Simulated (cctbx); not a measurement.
# Symmetry from intensities

Cell: a = 9.2070 Å, b = 9.2070 Å, c = 3.8420 Å, α = 90.00°, β = 90.00°, γ = 120.00°. Expected content of the cell: Ce1 Y1 Ni12 P7.

The data are simulated with cctbx, not measured: Mo Kα, λ = 0.71073 Å, to d = 0.84 Å, 50 % of the full sphere, strongest reflection 5000 counts, noise from counting, a 4 % proportional error and a noise floor of 8 counts (s.d.); no absorption.

A first pass over the reflections prints:

```text
1040 reflections to d = 0.841 A
centring   violations  <I/sigma> of those
    A        379 of   539      6.9
    B        378 of   524      7.3
    C        387 of   533      7.3
    I        390 of   536      7.2
    R        486 of   706      7.1
    F        572 of   798      7.2
Laue class    unique    Rint  (classes that these axes allow; Friedel mates merged)
P -1              762   0.066
P 1 1 2/m         522   0.068
P -3              330   0.075
P -3 1 m          188   0.445
P -3 m 1          203   0.444
P 6/m             194   0.079
P 6/m m m         127   0.454
space group    extra absences  I>4sigma  <I/sigma>
P 6                     0          0         -  acentric
P 63                    2          0       2.8  acentric
P -6                    0          0         -  acentric
P 6/m                   0          0         -  centric
P 63/m                  2          0       2.8  centric
Wilson B = 0.16 A^2   <|E^2-1|> = 0.770 (0.968 centric, 0.736 acentric)   E^2>4: 2.7 %
shell (A)         n   <I/sigma>
 7.97 - 1.68     28     17.7
 1.68 - 1.33     23     16.7
 1.33 - 1.17     26     14.3
 1.17 - 1.06     26     15.6
 1.06 - 0.98     19     13.2
 0.98 - 0.93     25     12.9
 0.93 - 0.88     29     11.4
 0.88 - 0.84     18     12.5
```

**Question.** What are the lattice type, the Laue class and the likely space group?

Every centring test has many violations, so the lattice is primitive.

Rint stays low (0.066 to 0.079) up to P 6/m and is 0.444 or more in the other classes.

5 settings pass the absence test. The most absences obeyed, 2, belong to P 63 and P 63/m, which absences can't tell apart.

⟨|E²−1|⟩ = 0.770 leans to a non-centrosymmetric structure. The Wilson B of 0.16 Å² means U ≈ 0.0020 Å².

The true group is P-6 (no. 174), Laue class 6/m, non-centrosymmetric. It passes the tests but isn't the first choice, because the arrangement of the atoms makes further classes of reflections very weak or absent.

The model was made for the exercise: a known structure type with other elements put in, its volume estimated, not relaxed; displacement parameters are assumed.

Measured cost: 0.23 s on 1 thread of Arm Neoverse V2, shared host (cctbx, space-group search, CeYNi12P7).

[Logs are printed without paths, hosts, clocks, repeated set-up lines and the standing remarks that a program may print on its own settings, such as how far it seeks lower states.]
